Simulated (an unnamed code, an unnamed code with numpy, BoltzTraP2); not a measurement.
# MgSnS2 (invented, alpha-NaFeO2 type): |S| of electrons against n = N_ionised, fitted and tested on a withheld row

System: MgSnS2 (invented, alpha-NaFeO2 type), 1 Mg, 1 Sn and 2 S in the cell, space group R-3m. Cell as run: a = 6.810, b = 6.810, c = 6.810 Å, angles 33.0, 33.0, 33.0°, 4 atoms. From the study “What limits the mobility in MgSnS2 (invented, alpha-NaFeO2 type)”.

Method: DFT PBEsol, scalar-relativistic, plane waves, PAW (unnamed code). Settings shared by all rows: cutoff 420 eV. The relaxation-time mobilities include in-scattering, computed again from the inputs after a first pass without it. The continuum model cannot tell whether a carrier traps itself on a few atoms, as holes do in many halides and oxides. Two models stand side by side: the polaron model dresses the carrier and counts polar modes alone, while the relaxation-time model keeps the bare mass and adds acoustic and impurity scattering, so their mobilities need not agree. Hellwarth's formula also reads low where kT is well under the phonon energy, by about 3kT/2ħω. These are closed-form models on parabolic, isotropic bands, good for trends.

Parabolic valleys; elastic rates added, polar scattering with in-scattering (Rode's ladder).

Computed values, one withheld:

| n = N_ionised (cm⁻³) | \|S\| of electrons (μV/K) |
| --- | --- |
| 1.000e15 | 1047 |
| 1.000e16 | 849 |
| 1.000e17 | 651 |
| 1.000e18 | ? |
| 1.000e19 | 268 |
| 1.000e20 | 116 |

**Question.** What |S| of electrons should the row at n = N_ionised = 1.000e18 cm⁻³ hold? Fit a suitable law to the other rows.

**Law.** For a non-degenerate semiconductor the Seebeck coefficient moves by (k/e) ln 10 = 198 μV/K for each decade of carriers, a straight line in log10 n. Only rows with |S| over 200 μV/K (a picked bound, near the onset of degeneracy) and past any maximum of |S| are used. In symbols, S = c0 + c1 log10 n, with |S| of electrons in μV/K.

**Fit.** Least squares on 4 rows: the means are 16.75 for log10 n and 703.75 for the value; the sums about the means are Sxx = 8.75 and Sxy = -1703.25. So c1 = Sxy/Sxx = -194.66 and c0 = 703.75 − c1 × 16.75 = 3964.26.

| n = N_ionised (cm⁻³) | log10 n | computed | fit | computed − fit |
| --- | --- | --- | --- | --- |
| 1.000e15 | 15 | 1047 | 1044.4 | 2.6 |
| 1.000e16 | 16 | 849 | 849.7 | -0.7 |
| 1.000e17 | 17 | 651 | 655.0 | -4.0 |
| 1.000e19 | 19 | 268 | 265.7 | 2.3 |

The slope is -195 μV/K a decade, 98 % of the non-degenerate 198.

**Prediction.** At n = N_ionised = 1.000e18 cm⁻³, log10 n = 18, so the law predicts 460.4 μV/K. The computed value is 455 μV/K, 5.4 below the prediction (1.2 % of it). The row lies between fitted rows, so this is an interpolation. The miss is 2 times the rms residual of the fit, 2.7.

Wall times in the study that this comes from, which may hold more runs than are used here (PBEsol, MgSnS2, 4 atoms), all on 2 threads of Intel Xeon Platinum 8488C (Sapphire Rapids), shared host:

| program | run | k-mesh | cutoff | dense mesh | runs | wall time |
| --- | --- | --- | --- | --- | --- | --- |
| unnamed code | SCF | 6×6×6 | 420 eV | – | 1 | 1.1 s |
| unnamed code | cell relaxation | 6×6×6 | 420 eV | – | 1 | 4.8 s |
| unnamed code | cell relaxation | 12×12×12 | 420 eV | – | 2 | 19 to 25 s each |
| unnamed code | SCF, dense-mesh levels and bands, from a saved state | 12×12×12 | 420 eV | 18×18×18 | 1 | 21 s |
| unnamed code | SCF and states at listed k-points, from a saved state | 12×12×12 | 420 eV | – | 3 | 7.3 to 12 s each |
| BoltzTraP2 | BoltzTraP2 interpolation and integration | – | – | 18×18×18 | 1 | 7.8 s |
| unnamed code | relaxation of atoms and states at listed k-points | 9×9×9 | 420 eV | – | 6 | 6.5 to 21 s each |
| unnamed code | SCF | 9×9×9 | 420 eV | – | 1 | 19 s |
| unnamed code | DFPT phonons | 12×12×12 | 420 eV | – | 1 | 8.7 min |

[Hosts, paths, dates, database ids (printed as entryN), source tags and the programs' standing remarks are cut or masked in the printed files.]
